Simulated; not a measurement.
# Calculated records

```cif
data_baznpd
_symmetry_space_group_name_H-M 'P-6m2'
_symmetry_Int_Tables_number 187
_cell_length_a 4.5294
_cell_length_b 4.5294
_cell_length_c 4.5843
_cell_angle_alpha 90.000
_cell_angle_beta 90.000
_cell_angle_gamma 120.000
_cell_volume 81.45
loop_
_atom_site_label
_atom_site_type_symbol
_atom_site_symmetry_multiplicity
_atom_site_Wyckoff_symbol
_atom_site_fract_x
_atom_site_fract_y
_atom_site_fract_z
_atom_site_occupancy
Ba1 Ba 1 a 0.00000 0.00000 0.00000 1
Zn1 Zn 1 d 0.33333 0.66667 0.50000 1
Pd1 Pd 1 f 0.66667 0.33333 0.50000 1
_calc_subject 'BaZnPd in the AlB2 type: phonon-mediated transition temperature'
_calc_method 'DFT PBE, scalar-relativistic, plane waves, PAW; PAW set soft_1'
_calc_program 'unnamed code'
_calc_settings_of_one_run 'cutoff 420 eV, 9×9×6 k-mesh, Methfessel-Paxton occupations, smearing width 0.2 eV, 12×12×8 scattering mesh, 3×3×2 q-mesh, PAW set soft 1'
_calc_cost '9 runs, 52 min in all on 4 threads of Arm Neoverse V1, shared host (the runs of this entry)'
_calc_notes 'The structure was built from a prototype and need not be the compound’s stable phase. The program’s warnings: eigensolver not converged and phonon interpolation lacks quadrupole term. The resistivity is not converged: the component that moves most changes by 12 % between the two finest meshes at 300 K. The structure is a hand-built model. The run’s transport test calls it not converged in the mesh; ρ(300 K) moves by 12 % in the component that moves most. The compound is a prototype filled by a generator; whether it can be made, and whether it orders so, was not tested. μ* is a typed number, phonons are harmonic, and spin fluctuations are left out; at μ* = 0.13 McMillan’s formula turns 1 % in λ into about 21 % in Tc.'
_calc_meshes 'q 3×3×2, k 9×9×6, scattering 12×12×8'
_calc_coupling_constant_lambda '0.272'
_calc_log_mean_phonon_energy_omega_log '9.15 meV'
_calc_allen_dynes_tc_at_mu_star_0p1 '0.0178 K'
_calc_allen_dynes_tc_at_mu_star_0p13 '0.00148 K'
```

[Logs are printed without paths, hosts, clocks, repeated set-up lines and the standing remarks that a program may print on its own settings, such as how far it seeks lower states.]

[Hosts, paths, dates, database ids (printed as entryN), source tags and the programs' standing remarks are cut or masked in the printed files.]
